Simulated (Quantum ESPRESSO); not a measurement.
# Carriers in CdPbS2 (invented, CuAu-ordered zincblende type), part 6 of 7

Wanted: the gap, valleys, effective masses and constant-relaxation-time transport of CdPbS2 (invented, CuAu-ordered zincblende type).

Quantum ESPRESSO 7.5; DFT PBEsol, scalar-relativistic, plane waves, GBRV ultrasoft pseudopotentials.

So far, gap on the ground-state mesh (eV): step 3 (relaxing the structure) 1.03. The relaxed cell has a = 4.309, c = 6.315 Å (conventional setting).

## (7) Curvature at the band edges

The curvature is taken from levels at small steps around each extremum, in 13 directions and at two step lengths.

Contents of bands.in:

```
&control
  verbosity = 'high'
   calculation = 'bands'
   prefix = 'x'
   outdir = './tmp'
   pseudo_dir = './pseudo'
/
&system
  nbnd = 29
   ibrav = 0
   nat = 4
   ntyp = 3
   ecutwfc = 40.0
   ecutrho = 240.0
   occupations = 'smearing'
   smearing = 'mv'
   degauss = 0.02
/
&electrons
  diago_full_acc = .true.
  diago_thr_init = 1.0d-9
   conv_thr = 1.0d-12
   mixing_beta = 0.7
   electron_maxstep = 100
/
ATOMIC_SPECIES
 Cd    112.4140  Cd.upf
 Pb    207.2000  Pb.upf
 S      32.0600  S.upf
CELL_PARAMETERS angstrom
     4.309475268    0.000000000    0.000000000
     0.000000000    4.309475268    0.000000000
     0.000000000    0.000000000    6.314595757
ATOMIC_POSITIONS crystal
 Cd     0.000000000   0.000000000   0.000000000
 Pb     0.500000000   0.500000000   0.500000000
 S      0.000000000   0.500000000   0.214411808
 S      0.500000000   0.000000000   0.785588192
K_POINTS crystal
 265
   0.000000000 -0.500000000 -0.500000000 1
   0.027434972 -0.500000000 -0.500000000 1
   0.000000000 -0.472565028 -0.500000000 1
   0.000000000 -0.500000000 -0.459800035 1
   0.019399454 -0.480600546 -0.500000000 1
   0.019399454 -0.519399454 -0.500000000 1
   0.019399454 -0.500000000 -0.471574332 1
   0.019399454 -0.500000000 -0.528425668 1
      [... 257 more points cut here ...]
```

On the command line:

```sh
$ OMP_NUM_THREADS=1 mpirun -n 4 pw.x -nk 4 -in bands.in > bands.out
```

The program printed:

```text
[banner, memory and clock lines left out]
Program PWSCF v.7.5

     Atomic positions and unit cell read from directory:
     ./tmp/x.save/

     Message from routine setup:
     using ibrav=0 with symmetry is DISCOURAGED, use correct ibrav instead

     G-vector sticks info

     bravais-lattice index     =            0
     lattice parameter (alat)  =       8.1437  a.u.
     unit-cell volume          =     791.3907 (a.u.)^3
     number of atoms/cell      =            4
     number of atomic types    =            3
     number of electrons       =        38.00
     number of Kohn-Sham states=           29
     kinetic-energy cutoff     =      40.0000  Ry
     charge density cutoff     =     240.0000  Ry
     Exchange-correlation= SLA  PW   PSX  PSC
                           (   1   4  10   8   0   0   0)

     celldm(1)=   8.143728  celldm(2)=   0.000000  celldm(3)=   0.000000
     celldm(4)=   0.000000  celldm(5)=   0.000000  celldm(6)=   0.000000

     crystal axes: (cart. coord. in units of alat)
               a(1) = (   1.000000   0.000000   0.000000 )
               a(2) = (   0.000000   1.000000   0.000000 )
               a(3) = (   0.000000   0.000000   1.465282 )

     reciprocal axes: (cart. coord. in units 2 pi/alat)
               b(1) = (  1.000000  0.000000  0.000000 )
               b(2) = (  0.000000  1.000000  0.000000 )
               b(3) = (  0.000000  0.000000  0.682463 )

     PseudoPot. # 1 for Cd read from file:
     ./pseudo/Cd.upf
     Pseudo is Ultrasoft + core correction, Zval = 12.0
     Using radial grid of  889 points,  6 beta functions with:
                l(1) =   0
                l(2) =   0
                l(3) =   1
                l(4) =   1
                l(5) =   2
                l(6) =   2
     Q(r) pseudized with  6 coefficients,  rinner =    1.000   1.000   1.000
                                                       1.000   1.000

     PseudoPot. # 2 for Pb read from file:
     ./pseudo/Pb.upf
     Pseudo is Ultrasoft + core correction, Zval = 14.0
     Using radial grid of  899 points,  6 beta functions with:
                l(1) =   0
                l(2) =   0
                l(3) =   1
                l(4) =   1
                l(5) =   2
                l(6) =   2
     Q(r) pseudized with  6 coefficients,  rinner =    1.000   1.000   1.000
                                                       1.000   1.000

     PseudoPot. # 3 for S  read from file:
     ./pseudo/S.upf
     Pseudo is Ultrasoft + core correction, Zval =  6.0
     Using radial grid of  907 points,  6 beta functions with:
                l(1) =   0
                l(2) =   0
                l(3) =   1
                l(4) =   1
                l(5) =   2
                l(6) =   2
     Q(r) pseudized with  8 coefficients,  rinner =    1.300   1.300   1.300
                                                       1.300   1.300

     atomic species   valence    mass     pseudopotential
     Cd               12.00   112.41400     Cd( 1.00)
     Pb               14.00   207.20000     Pb( 1.00)
     S                 6.00    32.06000     S ( 1.00)

      8 Sym. Ops. (no inversion) found

   Cartesian axes

     site n.     atom                  positions (alat units)
         1        Cd     tau(   1) = (   0.0000000   0.0000000   0.0000000  )
         2        Pb     tau(   2) = (   0.5000000   0.5000000   0.7326409  )
         3        S      tau(   3) = (   0.0000000   0.5000000   0.3141737  )
         4        S      tau(   4) = (   0.5000000   0.0000000   1.1511081  )

   Crystallographic axes

     site n.     atom                  positions (cryst. coord.)
         1        Cd     tau(   1) = (  0.0000000  0.0000000  0.0000000  )
         2        Pb     tau(   2) = (  0.5000000  0.5000000  0.5000000  )
         3        S      tau(   3) = (  0.0000000  0.5000000  0.2144118  )
         4        S      tau(   4) = (  0.5000000  0.0000000  0.7855882  )

     number of k points=   265  Marzari-Vanderbilt smearing, width (Ry)=  0.0200
                       cart. coord. in units 2pi/alat
        k(    1) = (   0.0000000  -0.5000000  -0.3412313), wk =   0.0075472
        k(    2) = (   0.0274350  -0.5000000  -0.3412313), wk =   0.0075472
        k(    3) = (   0.0000000  -0.4725650  -0.3412313), wk =   0.0075472
        k(    4) = (   0.0000000  -0.5000000  -0.3137963), wk =   0.0075472
        k(    5) = (   0.0193995  -0.4806005  -0.3412313), wk =   0.0075472
        k(    6) = (   0.0193995  -0.5193995  -0.3412313), wk =   0.0075472
        [...]

                       cryst. coord.
        k(    1) = (   0.0000000  -0.5000000  -0.5000000), wk =   0.0075472
        k(    2) = (   0.0274350  -0.5000000  -0.5000000), wk =   0.0075472
        k(    3) = (   0.0000000  -0.4725650  -0.5000000), wk =   0.0075472
        k(    4) = (   0.0000000  -0.5000000  -0.4598000), wk =   0.0075472
        k(    5) = (   0.0193995  -0.4806005  -0.5000000), wk =   0.0075472
        k(    6) = (   0.0193995  -0.5193995  -0.5000000), wk =   0.0075472
        [...]

     Dense  grid:    49627 G-vectors     FFT dimensions: (  45,  45,  60)

     Smooth grid:    27061 G-vectors     FFT dimensions: (  36,  36,  50)

     Dynamical RAM for                 wfc:       1.50 MB

     Dynamical RAM for     wfc (w. buffer):       1.50 MB

     Dynamical RAM for           str. fact:       2.27 MB

     Dynamical RAM for           local pot:       0.00 MB

     Dynamical RAM for          nlocal pot:       3.71 MB

     Dynamical RAM for                qrad:       3.73 MB

     Dynamical RAM for          rho,v,vnew:       5.05 MB

     Dynamical RAM for           G-vectors:       3.05 MB

     Dynamical RAM for          h,s,v(r/c):       0.15 MB

     Dynamical RAM for          <psi|beta>:       0.03 MB

     Dynamical RAM for                 psi:       2.99 MB

     Dynamical RAM for                hpsi:       2.99 MB

     Dynamical RAM for                spsi:       2.99 MB

     Dynamical RAM for      wfcinit/wfcrot:       3.01 MB

     Dynamical RAM for           addusdens:      36.16 MB

     Check: negative core charge=   -0.000004

     The potential is recalculated from file :
     ./tmp/x.save/charge-density

     negative rho (up, down):  3.656E-02 0.000E+00
     Starting wfcs are   26 randomized atomic wfcs +    3 random wfcs

     Band Structure Calculation
     Davidson diagonalization with overlap

     Computing kpt #:     1  of    67 on this pool

     Computing kpt #:     2  of    67 on this pool

     Computing kpt #:     3  of    67 on this pool

     Computing kpt #:     4  of    67 on this pool

     Computing kpt #:     5  of    67 on this pool

     Computing kpt #:     6  of    67 on this pool
     c_bands:  3 eigenvalues not converged

     Computing kpt #:     7  of    67 on this pool

     Computing kpt #:     8  of    67 on this pool

     Computing kpt #:     9  of    67 on this pool

     Computing kpt #:    10  of    67 on this pool

     Computing kpt #:    11  of    67 on this pool

     Computing kpt #:    12  of    67 on this pool

     Computing kpt #:    13  of    67 on this pool
     c_bands:  2 eigenvalues not converged

     Computing kpt #:    14  of    67 on this pool
     c_bands:  2 eigenvalues not converged

     Computing kpt #:    15  of    67 on this pool

     Computing kpt #:    16  of    67 on this pool

[...]
c_bands:  3 eigenvalues not converged

[...]
c_bands:  2 eigenvalues not converged

[...]
Computing kpt #:    60  of    67 on this pool

     Computing kpt #:    61  of    67 on this pool

     Computing kpt #:    62  of    67 on this pool

     Computing kpt #:    63  of    67 on this pool

     Computing kpt #:    64  of    67 on this pool

     Computing kpt #:    65  of    67 on this pool

     Computing kpt #:    66  of    67 on this pool

     Computing kpt #:    67  of    67 on this pool

     ethr =  1.00E-09,  avg # of iterations = 85.1

     End of band structure calculation

          k = 0.0000-0.5000-0.3412 (  3372 PWs)   bands (ev):

   -10.8489 -10.8388 -10.8069 -10.7827 -10.7403  -6.6471  -6.4199  -2.5086
    -2.3509  -2.3412  -2.2295  -2.1964  -1.9069   0.6935   3.4607   3.8425
     3.9698   4.0219   4.1279   6.8516   9.2463   9.5256   9.6825  11.4994
    11.7984  11.9714  13.4751  14.0533  14.4352

          k = 0.0274-0.5000-0.3412 (  3380 PWs)   bands (ev):

   -10.8486 -10.8387 -10.8070 -10.7829 -10.7402  -6.6447  -6.4190  -2.5087
    -2.3488  -2.3410  -2.2304  -2.1959  -1.9066   0.6963   3.4475   3.7712
     3.9383   4.0246   4.2067   6.8735   9.2168   9.5546   9.6889  11.4600
    11.8217  11.9608  13.4927  14.0524  14.4683

          k = 0.0000-0.4726-0.3412 (  3380 PWs)   bands (ev):

   -10.8498 -10.8378 -10.8068 -10.7827 -10.7404  -6.6489  -6.4225  -2.5087
    -2.3811  -2.3211  -2.2291  -2.1993  -1.8919   0.7060   3.4566   3.8389
     3.9134   4.0214   4.1940   6.8612   9.2495   9.4916   9.7018  11.5077
    11.7716  11.9698  13.4885  14.0530  14.3779

          k = 0.0000-0.5000-0.3138 (  3372 PWs)   bands (ev):

   -10.8489 -10.8387 -10.8069 -10.7827 -10.7403  -6.6472  -6.4202  -2.5086
    -2.3513  -2.3489  -2.2295  -2.1963  -1.8956   0.7004   3.4123   3.8422
     3.9508   4.0216   4.1783   6.8725   9.2501   9.5145   9.6722  11.5062
    11.7984  11.9551  13.4960  14.0536  14.4352

     [... levels at further points cut ...]
          k = 0.0317-0.0317-0.3729 (  3384 PWs)   bands (ev):

   -10.8919 -10.7965 -10.7847 -10.7846 -10.7530  -6.9213  -6.6701  -2.8133
    -2.5234  -2.5223  -2.3263  -2.1690  -0.8331   2.2554   3.4174   3.4540
     3.8775   3.9143   5.6329   7.0193   8.5902   8.8923   9.5919   9.6119
    11.5917  12.7594  12.8016  12.9624  14.0312

     XML data file, pseudopotentials, collected wavefunctions
```

Elapsed: 3.4 min, on 4 MPI ranks of Arm Neoverse V1, shared host; peak memory 0.09 GiB.

Numbers from this step:

| Property | Result |
| --- | --- |
| gap | 1.034 eV |
| least direct gap at the extrema | 1.294 eV |

Principal masses from central differences at 0.008 and 0.03 1/Å; none where several bands meet, where no mass tensor could be fitted or where the gap at the point is too small for a parabola; 0.04 and 0.08 1/Å away from Γ, extrapolated to zero step, since the plane-wave count jumps with k. Band extrema:

| band | point | k1 | k2 | k3 | valleys in the zone | degeneracy | E - E_VBM (eV) | direct gap there (eV) | m1 (m_e) | m2 (m_e) | m3 (m_e) | DOS mass of one valley (m_e) | conductivity mass (m_e) | non-parabolicity (1/eV) |
| --- | --- | --- | --- | --- | --- | --- | --- | --- | --- | --- | --- | --- | --- | --- |
| conduction | R | 0 | -0.5 | 0.5 | 2 | 1 | 1.034 | 2.724 | 0.276 | 0.291 | 0.636 | 0.371 | 0.348 | - |
| conduction | Z | 0 | 0 | 0.5 | 1 | 1 | 1.138 | 1.294 | 0.359 | 0.359 | 0.404 | 0.373 | 0.373 | - |
| conduction | M | -0.5 | -0.5 | 0 | 1 | 2 | 1.16 | 1.869 | - | - | - | - | - | - |
| valence | A | -0.5 | -0.5 | 0.5 | 1 | 1 | 0 | 2.531 | 0.537 | 1.01 | 1.01 | 0.819 | 0.781 | - |
| valence | Z | 0 | 0 | 0.5 | 1 | 1 | -0.1556 | 1.294 | 0.277 | 45.6 | 45.6 | 8.32 | 0.821 | - |

Cartesian directions of the cell. Directional masses, by row:

```
      band  point  branch from the edge  offset from the edge (eV)  m along 100 (m_e)  m along 010 (m_e)  m along 001 (m_e)  m along 110 (m_e)  m along 101 (m_e)  m along 011 (m_e)  m along 111 (m_e)
conduction      R                     1                          0              0.276              0.637              0.291              0.385              0.283              0.399              0.347
conduction      Z                     1                          0              0.359              0.359              0.404              0.359               0.38               0.38              0.373
conduction      M                     1                          0              0.628              0.628              0.374               1.54              0.469              0.469              0.755
conduction      M                     2                          0              0.543              0.543              0.374              0.359              0.443              0.443              0.364
   valence      A                     1                          0               1.01               1.01              0.537               1.01              0.701              0.701              0.781
   valence      Z                     1                          0               42.7               42.7              0.277               48.9               0.55               0.55              0.821
```

Band alignment, in eV, zero at the valence-band maximum:

|  | energy (eV) |
| --- | --- |
| conduction R | 1.03 |
| conduction Z | 1.14 |
| conduction M | 1.16 |
| conduction M | 1.16 |
| valence A | 0.00 |
| valence Z | -0.16 |

The refined gap is 1.034 eV, within a few meV of the value on the ground-state mesh. Spin–orbit coupling is left out, and with these heavy atoms it can move the edges and change the masses.

(Continued in part 7 of 7.)

[Launcher and loader lines and one remark on files are left out of these logs.]

[Logs are printed without paths, hosts, clocks, repeated set-up lines and the standing remarks that a program may print on its own settings, such as how far it seeks lower states.]

[Hosts, paths, dates, database ids (printed as entryN), source tags and the programs' standing remarks are cut or masked in the printed files.]
